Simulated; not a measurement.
# Decaying states in the gap of TeH3Cl

Wanted: the relaxed cell of TeH3Cl, its band edges and its decay constants. It is built by putting Te for O in the H3ClO structure of space group R3m, with the volume rescaled by atomic radii. The parent structure comes from the Materials Project.

Main program and level: unnamed code; r2SCAN DFT, plane waves, PAW files, in the first sound run; inputs show where later runs differ.

Most raw output is cut from this account.

The structure was built from a prototype and need not be the compound's stable phase.

### Step 1. Set-up

It takes space group R3m (No. 160, trigonal). Conventional cell: a = 5.659 Å, b = 5.659 Å, c = 10.460 Å, α = 90.00°, β = 90.00°, γ = 120.00°. H has 1 Te at 1.20 Å nearest. Nearest to Cl lie 3 H at 2.27 Å. Nearest to Te lie 3 H at 1.20 Å. It derives from H3ClO. Te for O in the H3ClO structure of space group R3m. Farther neighbours and most contacts between anions are not listed.

### Step 2. Relaxing the new crystal

The substituted atoms don't fit the parent's cell, so cell and atoms relax together. A small smearing keeps the run stable in case the gap closes on the way.

input.yaml reads:

```yaml
crystal:
  lattice:
    - [2.8294404427, 1.6335782013, 3.4866452294]
    - [-2.8294404427, 1.6335782013, 3.4866452294]
    - [0.0, -3.2671564026, 3.4866452294]
  atoms:
    - { symbol: H, position: [0.64720219, 0.29918739, 0.29918739] }
    - { symbol: H, position: [0.29918739, 0.29918739, 0.64720219] }
    - { symbol: H, position: [0.29918739, 0.64720219, 0.29918739] }
    - { symbol: Cl, position: [0.00642696, 0.00642696, 0.00642696] }
    - { symbol: Te, position: [0.45199506, 0.45199506, 0.45199506] }
kpoints:
  mp_grid: { grid: [6, 6, 6] }
scf:
  occupations: { method: gaussian, width: 0.03 }
hamiltonian:
  xc: r2scan
output:
  forces: true
  stress: true
relax:
  f_tol: 0.02
  max_steps: 60
  cell: {}
```

Command:

```
$ dft run input.yaml --threads 2 --pin off --max-ram 4096MiB --backend cpu --events-out ev --progress --plain --runs-dir out
```

The job ended after 50 s (2 threads of Arm Neoverse V2, shared host; peak memory 0.53 GiB).

Relaxation path:

```csv
step,energy less that of the first step (eV),largest force component (eV/Å),pressure (GPa),volume (Å³)
1,0.0000,24.1226,47.77,96.69
2,-10.5308,7.7398,12.90,100.69
3,-11.9939,3.2521,4.82,102.91
4,-12.2580,0.8599,-0.67,102.30
5,-12.4050,0.1552,-1.08,100.95
6,-12.4428,0.1511,-0.93,95.98
7,-12.4795,0.1400,0.22,86.81
8,-12.4910,0.1631,-0.11,87.35
9,-12.4927,0.0098,0.01,88.63
10*,-12.4919,0.0099,-0.03,88.63
```

Relaxation steps marked * repeat the geometry before them on a plane-wave basis chosen anew for their cell, so energy and pressure can jump there.

Forces are held to the 6 operations that the run works with; a distortion that breaks them can't arise in this run.

```csv
"conventional cell, symmetrised",before,after,change
a (Å),5.659,5.540,-2.1 %
b (Å),5.659,5.540,-2.1 %
c (Å),10.460,10.002,-4.4 %
volume (Å³/atom),19.34,17.73,-8.3 %
```

The atoms that moved most (Å, as changes of fractional coordinates times the final cell):

```csv
atom,dx,dy,dz,length
Cl4,0.000,0.000,-0.739,0.739
Te5,0.000,0.000,0.626,0.626
H2,0.000,-0.276,0.038,0.279
H1,0.239,0.138,0.038,0.279
H3,-0.239,0.138,0.038,0.279
```

Final coordinates:

```xyz
5
Lattice="2.7701 1.5993 3.3341 -2.7701 1.5993 3.3341 0.0000 -3.1986 3.3341" Properties=species:S:1:pos:R:3 pbc="T T T"
H     1.2033    0.6948    4.1904
H     0.0000   -1.3895    4.1904
H    -1.2033    0.6948    4.1904
Cl    0.0000    0.0000   -0.6747
Te    0.0000    0.0000    5.1474
```

This step gave:

- free energy: -8126.5949 eV
- Fermi energy: 3.843 eV
- pressure: -0.03153 GPa

The largest force component on a free atom ends at 0.0099 eV/Å.

### Step 3. Band edges

The energy window and the wavevectors of the next steps follow from the band edges, so these are searched first, off the mesh as well.

input.yaml reads:

```yaml
crystal:
  lattice:
    - [2.7701076609, 1.5993224037, 3.3340708013]
    - [-2.7701076609, 1.5993224037, 3.3340708013]
    - [0.0, -3.1986448074, 3.3340708013]
  atoms:
    - { symbol: H, position: [0.7085469852, 0.2741435401, 0.2741435401] }
    - { symbol: H, position: [0.2741435401, 0.2741435401, 0.7085469852] }
    - { symbol: H, position: [0.2741435401, 0.7085469852, 0.2741435401] }
    - { symbol: Cl, position: [-0.0674574357, -0.0674574357, -0.0674574357] }
    - { symbol: Te, position: [0.5146223603, 0.5146223603, 0.5146223603] }
kpoints:
  mp_grid: { grid: [6, 6, 6] }
  band_path: { path: [VBM, CBM], npoints: 30 }
scf:
  occupations: { method: fixed }
hamiltonian:
  xc: r2scan
output:
  eigenvalues: true
  write_potential: true
  write_density: true
  volumetric_format: npy
```

Elapsed: 15 s, on 2 threads; peak memory 0.47 GiB.

This step gave:

- Fermi energy: 1.708 eV
- gap on the k-mesh: 4.269 eV
- gap on path: 4.269 eV, by band count; negative where bands overlap
- direct gap on path: 4.269 eV
- edge places on path: 0, 0 1/A along the path

Levels at VBM (eV): -4.78, -4.78, -3.11, -0.60, -0.26, 0.00, 4.27, 4.91, 6.20, 7.10.

The searched edges give 4.27 eV, as on the mesh.

### Step 4. Decaying states in the gap, plane (110), k-mesh 8×8×8

This step: r2SCAN DFT, plane waves, PAW files; complex bands by layer matching along the plane's normal.

The same crystal is laid in a cell whose first two vectors span the (110) plane (indices of the standard conventional cell, whose axes can be ordered otherwise than in the bulk input). At fixed energy and wavevector in the plane the solver finds all kz, real and complex. A few wavevectors are listed, (0, 0) and (-0.5, 0) in units of the plane's reciprocal vectors; the slowest state needn't be among them.

input.yaml reads:

```yaml
crystal:
  lattice:
    - [4.620319979, 0.0, 0.0]
    - [-2.022939784, 6.924525771, 0.0]
    - [1.298690098, 3.462262886, 2.770107661]
  atoms:
    - { symbol: H, position: [0.5482870802, 0.2741435401, 0.4344034451] }
    - { symbol: H, position: [0.9826905253, 0.7085469852, 0.5655965549] }
    - { symbol: H, position: [0.9826905253, 0.2741435401, 0.0] }
    - { symbol: Cl, position: [0.8650851286, 0.9325425643, 0.0] }
    - { symbol: Te, position: [0.0292447206, 0.5146223603, 0.0] }
kpoints:
  mp_grid: { grid: [8, 8, 8] }
scf:
  occupations: { method: fixed }
hamiltonian:
  xc: r2scan
output:
  eigenvalues: true
  transmission:
    leads: [[0, 0]]
    kpoints: [[0.0, 0.0], [-0.5, 0.0]]
    e_range: [-1.0, 5.27]
    de: 0.1
```

The job ended after 67 s (2 threads; peak memory 1.2 GiB; 2.2 min of CPU time).

Numbers from this step:

```yaml
free_energy: -8126.5950 eV
level_to_which_the_leads_are_filled: 2.134 eV from the Fermi level
decay_constant_at_the_filling_level_zone_centre: 0.3821 Å⁻¹
decay_constant_at_the_filling_level_slowest_listed_point: 0.314 Å⁻¹
```

K parallel (0, 0); values up to 1.5 1/Å, a degenerate pair printed once or twice; energies at which all values exceed this have no row. Table of Im kz of the slowest decaying states by energy, zero at the highest filled level on the SCF mesh:

```csv
energy (eV),decay 1 (Å⁻¹),decay 2 (Å⁻¹),decay 3 (Å⁻¹),decay 4 (Å⁻¹)
-1.00,0.600,0.927,1.04,1.35
-0.70,0.523,0.901,1.01,1.32
-0.40,0.116,0.147,0.556,0.875
-0.10,0.192,0.225,0.589,0.848
0.00,0.0172,0.187,0.248,0.596
0.20,0.284,0.302,0.384,0.607
0.60,0.331,0.347,0.620,0.710
0.90,0.354,0.374,0.626,0.797
1.20,0.370,0.393,0.629,0.737
1.50,0.379,0.406,0.629,0.704
1.80,0.383,0.414,0.628,0.670
2.10,0.382,0.417,0.624,0.635
2.40,0.377,0.417,0.598,0.619
2.70,0.367,0.389,0.437,0.558
3.00,0.353,0.362,0.450,0.511
3.30,0.331,0.333,0.458,0.597
3.60,0.291,0.306,0.432,0.582
4.00,0.201,0.256,0.388,0.526
4.30,0.200,0.314,0.383,0.398
4.60,0.0989,0.164,0.225,0.369
4.90,0.0423,0.347,0.481,0.531
5.20,0.231,0.316,0.454,0.485
```

K parallel (-0.5, 0); values up to 1.5 1/Å, a degenerate pair printed once or twice; energies at which all values exceed this have no row. Table of Im kz of the slowest decaying states by energy, zero at the highest filled level on the SCF mesh:

```csv
energy (eV),decay 1 (Å⁻¹),decay 2 (Å⁻¹),decay 3 (Å⁻¹),decay 4 (Å⁻¹)
-1.00,0.620,1.11,-,-
-0.80,0.567,1.07,-,-
-0.50,0.205,0.317,1.00,-
-0.30,0.358,0.938,1.49,-
0.00,0.00465,0.00466,0.190,0.772
0.20,0.152,0.237,0.797,1.45
0.50,0.223,0.289,0.814,1.43
0.70,0.250,0.317,0.818,1.41
1.00,0.278,0.353,0.817,1.38
1.20,0.291,0.373,0.813,1.37
1.50,0.304,0.398,0.804,1.34
1.70,0.310,0.411,0.796,1.32
2.00,0.314,0.429,0.780,1.29
2.20,0.314,0.438,0.768,1.27
2.50,0.310,0.449,0.747,1.24
2.70,0.304,0.455,0.731,1.22
3.00,0.292,0.460,0.705,1.19
3.20,0.279,0.461,0.686,1.17
3.50,0.253,0.459,0.655,1.14
3.70,0.228,0.453,0.632,1.12
4.00,0.170,0.433,0.597,1.09
4.20,0.0912,0.407,0.573,1.06
4.50,0.335,0.538,1.03,1.19
4.70,0.249,0.514,1.00,1.17
5.00,0.212,0.474,0.960,1.13
5.20,0.359,0.443,0.930,1.10
```

At the listed wavevectors the last open channel is at -0.10 eV and the next at +4.30 eV on the grid. At +2.10 eV, the grid energy nearest the filling level (the middle of the gap on the SCF mesh), the slowest state at the listed wavevectors decays with κ = 0.314 Å⁻¹, its amplitude falling by e over 3.2 Å. Through 1 nm of this crystal that state's transmission falls by exp(−2 × 0.314 Å⁻¹ × 10 Å) = 0.0019.

### Step 5. Decay over the two-dimensional zone

The listed points could miss the slowest state, so one energy near mid-gap is solved on a mesh of 12×10.

input.yaml: that of step 4 with these lines changed.

```diff
@@ -19,6 +19,2 @@
   eigenvalues: true
-  transmission:
-    leads: [[0, 0]]
-    kpoints: [[0.0, 0.0], [-0.5, 0.0]]
-    e_range: [-1.0, 5.27]
-    de: 0.1
+  transmission: { leads: [[0, 0]], kmesh: [12, 10], e_range: [2.13, 2.14], de: 0.05 }
```

Wall time 2.4 min (2 threads); peak memory 1.1 GiB; 4.6 min of CPU time.

Numbers from this step:

* least decay constant on the mesh: 0.3095 Å⁻¹

Slowest decay constant (1/Å; 0 where a channel is open) over k1 and k2. At 2.1300 eV from the Fermi level.

Values, 10 rows by 12 columns:
```
0.310 0.366 0.381 0.383 0.386 0.390 0.395 0.398 0.391 0.385 0.379 0.376
0.311 0.360 0.378 0.384 0.384 0.386 0.390 0.392 0.393 0.385 0.378 0.374
0.312 0.355 0.374 0.385 0.384 0.383 0.385 0.388 0.391 0.384 0.375 0.369
0.314 0.353 0.371 0.384 0.385 0.383 0.383 0.385 0.389 0.382 0.372 0.363
0.314 0.356 0.369 0.382 0.387 0.383 0.382 0.383 0.387 0.382 0.369 0.356
0.314 0.363 0.372 0.382 0.389 0.385 0.383 0.383 0.385 0.384 0.371 0.353
0.312 0.369 0.375 0.384 0.391 0.388 0.385 0.383 0.384 0.385 0.374 0.355
0.311 0.374 0.378 0.385 0.393 0.392 0.390 0.386 0.384 0.384 0.378 0.360
0.310 0.376 0.379 0.385 0.391 0.398 0.395 0.390 0.386 0.383 0.381 0.366
0.309 0.371 0.380 0.384 0.388 0.394 0.401 0.394 0.388 0.384 0.380 0.371
```
Columns: k1 (b1) from -0.5 to 0.417; rows upwards: k2 (b2) from -0.5 to 0.4.

The least value on the mesh is 0.309 Å⁻¹ at +2.13 eV. At that energy the listed points give about 0.314 Å⁻¹ by interpolation, so the mesh holds no clearly slower state.

### Step 6. Complex bands, plane (101), k-mesh 6×6×6

The same for the (101) plane, at (0, 0), (-0.5, 0) and (-0.5, -0.5), to see how the decay depends on direction.

input.yaml reads:

```yaml
crystal:
  lattice:
    - [4.620319979, 0.0, 0.0]
    - [1.298690098, 4.43404564, 0.0]
    - [1.298690098, 0.972874026, 4.326000101]
  atoms:
    - { symbol: H, position: [0.2741435401, 0.2741435401, 0.7085469852] }
    - { symbol: H, position: [0.2741435401, 0.7085469852, 0.2741435401] }
    - { symbol: H, position: [0.7085469852, 0.2741435401, 0.2741435401] }
    - { symbol: Cl, position: [0.9325425643, 0.9325425643, 0.9325425643] }
    - { symbol: Te, position: [0.5146223603, 0.5146223603, 0.5146223603] }
kpoints:
  mp_grid: { grid: [6, 6, 6] }
scf:
  occupations: { method: fixed }
hamiltonian:
  xc: r2scan
output:
  eigenvalues: true
  transmission:
    leads: [[0, 0]]
    kpoints: [[0.0, 0.0], [-0.5, 0.0], [-0.5, -0.5]]
    e_range: [-1.0, 5.27]
    de: 0.1
```

Elapsed: 32 s, on 2 threads; peak memory 0.75 GiB.

This step gave:

```yaml
free_energy: -8126.5949 eV
decay_constant_at_the_filling_level_zone_centre: 0.4641 Å⁻¹
decay_constant_at_the_filling_level_slowest_listed_point: 0.399 Å⁻¹
```

K parallel (0, 0); values up to 1.5 1/Å, a degenerate pair printed once or twice; energies at which all values exceed this have no row. The Im kz of the slowest decaying states by energy, zero at the highest filled level on the SCF mesh:

```csv
energy (eV),decay 1 (Å⁻¹),decay 2 (Å⁻¹),decay 3 (Å⁻¹),decay 4 (Å⁻¹)
-1.00,0.544,1.12,1.22,1.35
-0.70,0.560,1.11,1.19,1.32
-0.40,0.0901,0.116,0.571,1.10
-0.10,0.257,0.275,0.578,1.09
0.00,0.285,0.307,0.579,1.09
0.20,0.329,0.354,0.581,1.09
0.60,0.389,0.414,0.582,1.07
0.90,0.420,0.441,0.580,1.04
1.20,0.442,0.458,0.577,1.01
1.50,0.457,0.467,0.572,0.973
1.80,0.467,0.469,0.567,0.939
2.10,0.464,0.471,0.561,0.904
2.40,0.454,0.470,0.555,0.867
2.70,0.438,0.465,0.548,0.828
3.00,0.416,0.453,0.540,0.788
3.30,0.389,0.435,0.530,0.746
3.60,0.354,0.407,0.518,0.703
4.00,0.292,0.348,0.497,0.645
4.30,0.225,0.274,0.479,0.603
4.60,0.100,0.123,0.458,0.561
4.90,0.434,0.520,0.769,1.37
5.20,0.406,0.478,0.736,1.34
```

K parallel (-0.5, 0); values up to 1.5 1/Å, a degenerate pair printed once or twice; energies at which all values exceed this have no row. Table of Im kz of the slowest decaying states by energy, zero at the highest filled level on the SCF mesh:

```csv
energy (eV),decay 1 (Å⁻¹),decay 2 (Å⁻¹),decay 3 (Å⁻¹),decay 4 (Å⁻¹)
-1.00,0.953,1.12,-,-
-0.80,0.936,1.10,-,-
-0.50,0.141,0.911,1.06,-
-0.30,0.230,0.893,1.04,-
0.00,0.00578,0.307,0.864,0.983
0.20,0.200,0.375,0.844,0.944
0.50,0.293,0.452,0.812,0.894
0.70,0.330,0.493,0.789,0.863
1.00,0.366,0.545,0.753,0.821
1.20,0.381,0.574,0.728,0.796
1.50,0.395,0.605,0.699,0.760
1.70,0.400,0.614,0.691,0.738
2.00,0.400,0.616,0.691,0.708
2.20,0.397,0.612,0.689,0.694
2.50,0.387,0.601,0.661,0.697
2.70,0.376,0.591,0.643,0.698
3.00,0.354,0.571,0.616,0.698
3.20,0.335,0.554,0.599,0.696
3.50,0.297,0.526,0.572,0.691
3.70,0.264,0.503,0.554,0.686
4.00,0.190,0.463,0.525,0.677
4.20,0.0993,0.432,0.505,0.670
4.50,0.372,0.472,0.656,0.740
4.70,0.270,0.368,0.448,0.646
5.00,0.376,0.409,0.628,0.699
5.20,0.360,0.377,0.614,0.682
```

K parallel (-0.5, -0.5); values up to 1.5 1/Å, a degenerate pair printed once or twice; energies at which all values exceed this have no row. Table of Im kz of the slowest decaying states by energy, zero at the highest filled level on the SCF mesh:

```csv
energy (eV),decay 1 (Å⁻¹),decay 2 (Å⁻¹),decay 3 (Å⁻¹),decay 4 (Å⁻¹)
-1.00,0.218,0.470,1.39,-
-0.80,0.461,1.37,-,-
-0.50,0.164,0.431,1.34,-
-0.30,0.350,1.32,-,-
0.00,0.00551,0.185,0.400,1.29
0.20,0.187,0.240,0.425,1.27
0.50,0.271,0.295,0.454,1.24
0.70,0.305,0.322,0.468,1.21
1.00,0.342,0.353,0.484,1.18
1.20,0.361,0.369,0.491,1.16
1.50,0.383,0.388,0.497,1.12
1.70,0.395,0.397,0.499,1.10
2.00,0.406,0.411,0.497,1.06
2.20,0.409,0.420,0.493,1.04
2.50,0.411,0.436,0.482,1.000
2.70,0.409,0.454,0.467,0.974
3.00,0.402,0.428,0.506,0.934
3.20,0.395,0.402,0.533,0.907
3.50,0.365,0.379,0.558,0.864
3.70,0.336,0.364,0.569,0.835
4.00,0.246,0.321,0.334,0.580
4.20,0.117,0.307,0.333,0.584
4.50,0.248,0.329,0.586,0.706
4.70,0.186,0.321,0.585,0.670
5.00,0.303,0.579,0.610,1.21
5.20,0.287,0.565,0.573,1.18
```

At the listed wavevectors the last open channel is at -0.10 eV and the next at +4.30 eV on the grid. At +2.10 eV, the grid energy nearest the filling level (the middle of the gap on the SCF mesh), the slowest state at the listed wavevectors decays with κ = 0.399 Å⁻¹, its amplitude falling by e over 2.5 Å; the first such run, plane (110), gave 0.314 Å⁻¹.

### Step 7. Band edges at another level, cutoff 1230 eV

This step: r2SCAN DFT, plane waves, norm-conserving files.

The edges again with norm-conserving files, at the same atoms. Against that run the cutoff is 1230 eV against 500.

input.yaml reads:

```yaml
crystal:
  lattice:
    - [2.7701076609, 1.5993224037, 3.3340708013]
    - [-2.7701076609, 1.5993224037, 3.3340708013]
    - [0.0, -3.1986448074, 3.3340708013]
  atoms:
    - { symbol: H, position: [0.7085469852, 0.2741435401, 0.2741435401] }
    - { symbol: H, position: [0.2741435401, 0.2741435401, 0.7085469852] }
    - { symbol: H, position: [0.2741435401, 0.7085469852, 0.2741435401] }
    - { symbol: Cl, position: [-0.0674574357, -0.0674574357, -0.0674574357] }
    - { symbol: Te, position: [0.5146223603, 0.5146223603, 0.5146223603] }
kpoints:
  mp_grid: { grid: [6, 6, 6] }
  band_path: { path: [VBM, CBM], npoints: 30 }
scf:
  occupations: { method: fixed }
hamiltonian:
  xc: r2scan
  pseudopotentials: { kind: nc }
output:
  eigenvalues: true
```

Elapsed: 60 s, on 2 threads; peak memory 0.57 GiB; 2 min of CPU time.

This step gave:

```
free energy        : -3411.4987 eV
Fermi energy       : 1.757 eV
gap on the k-mesh  : 4.270 eV
gap on path        : 4.270 eV, by band count; negative where bands overlap
direct gap on path : 4.270 eV
```

Levels at VBM (eV): -4.78, -4.78, -3.11, -0.60, -0.26, 0.00, 4.27, 4.91, 6.20, 7.11.

The searched edges give 4.27 eV, as on the mesh.

(Continued in part 2 of 2.)

[Logs are printed without paths, hosts, clocks, repeated set-up lines and the standing remarks that a program may print on its own settings, such as how far it seeks lower states.]

[Hosts, paths, dates, database ids (printed as entryN), source tags and the programs' standing remarks are cut or masked in the printed files.]
